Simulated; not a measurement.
Computed results, one entry a study.

```json
{"subject": "A hypothetical structure for MgSn2B2", "lattice_ang": [[3.2882, -1.9015, 0.0402], [3.2882, 1.9015, 0.0402], [-0.1212, 0.0, 6.7835]], "atoms": [["Sn", 0.6676, 0.6676, 0.8235], ["Sn", 0.3324, 0.3324, 0.1765], ["Mg", 0.0, 0.0, 0.5], ["B", 0.6664, 0.6664, 0.2598], ["B", 0.3336, 0.3336, 0.7402]], "method": "DFT, PBEsol, plane-wave PAW, files of the set soft_1, scalar-relativistic, no spin, cell and ions relaxed at zero pressure; PAW set soft_1 (and 1 further level or step)", "program": "unnamed code", "settings_of_one_run": "cutoff 420 eV, 9×9×4 k-mesh, Fermi-Dirac occupations, smearing width 0.05 eV, PAW set soft 1", "cost": "2 runs, 35 s in all on 4 threads of Intel Xeon Platinum 8375C at 2.90GHz (Ice Lake), shared host (the runs of this entry)", "notes": "Bands cross the Fermi level, so it is a metal or semimetal at this level.", "results": {"space_group_relaxed": "C2/m", "conventional_cell": "a = 6.577, b = 3.803, c = 6.785 Å; α = 90.0°, β = 90.3°, γ = 90.0°", "volume_per_atom": "16.97 Å³ (guess 14.21)"}}
```

[Logs are printed without paths, hosts, clocks, repeated set-up lines and the standing remarks that a program may print on its own settings, such as how far it seeks lower states.]

[Hosts, paths, dates, database ids (printed as entryN), source tags and the programs' standing remarks are cut or masked in the printed files.]
